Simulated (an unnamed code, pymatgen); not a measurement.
**Powder pattern of Sn2Te2AuSI**

Space group Cm (no. 8), a = 15.2828 Å, b = 4.3536 Å, c = 7.4189 Å, β = 95.55°.

| site | atom | x | y | z |
| --- | --- | --- | --- | --- |
| 2a | Au | 0.1867 | 1/2 | 0.4545 |
| 2a | I | 0.0063 | 1/2 | 0.4340 |
| 2a | Te | 0.2645 | 0 | 0.3392 |
| 2a | Te | 0.2442 | 1/2 | 0.8174 |
| 2a | Sn | 0.1722 | 0 | 0.0018 |
| 2a | Sn | 0.4270 | 0 | 0.0627 |
| 2a | S | 0.0125 | 0 | 0.9494 |

The structure is made up (other elements in a known structure type) and was relaxed with DFT (PBEsol) in that symmetry; it need not be stable.

Predict the lines for neutrons of λ = 1.909 Å, 1° to 35° (all lines), with isotropic B of 0.54 Å² (Au), 0.46 Å² (I), 0.54 Å² (Te), 0.52 Å² (Sn) and 0.64 Å² (S).

```tsv
2θ (°)	d (Å)	I	hkl
14.419	7.6056	40.0	200
14.854	7.3841	11.8	001
19.719	5.5743	6.9	2 0 -1
21.751	5.0590	5.4	201
26.365	4.1855	18.1	110
29.073	3.8028	47.0	400
29.965	3.6921	44.0	002
30.036	3.6835	100.0	1 1 -1
30.747	3.6004	2.2	111
31.446	3.5223	8.0	4 0 -1
32.072	3.4553	0.5	2 0 -2
33.593	3.3030	10.4	310
34.104	3.2551	3.5	401
34.687	3.2019	30.1	202
```

The strongest lines are 1 1 -1 at 30.04°, 400 at 29.07° and 002 at 29.96°. Calculated with pymatgen: kinematic powder neutron diffraction, constant wavelength, bound coherent scattering lengths of natural elements, Lorentz factor 1/(sin² θ cos θ), nuclear scattering alone.

What the underlying runs cost (Sn2Te2AuSI), all on 4 threads of Arm Neoverse V2, shared host:

| program | run | level | atoms | k-mesh | cutoff | wall time |
| --- | --- | --- | --- | --- | --- | --- |
| pymatgen | neutron powder pattern | – | – | – | – | 1.1 s |
| unnamed code | cell relaxation | PBEsol | 7 | 6×6×4 | 420 eV | 4.5 min |

[Logs are printed without paths, hosts, clocks, repeated set-up lines and the standing remarks that a program may print on its own settings, such as how far it seeks lower states.]

[A formula made up here can match a known compound.]
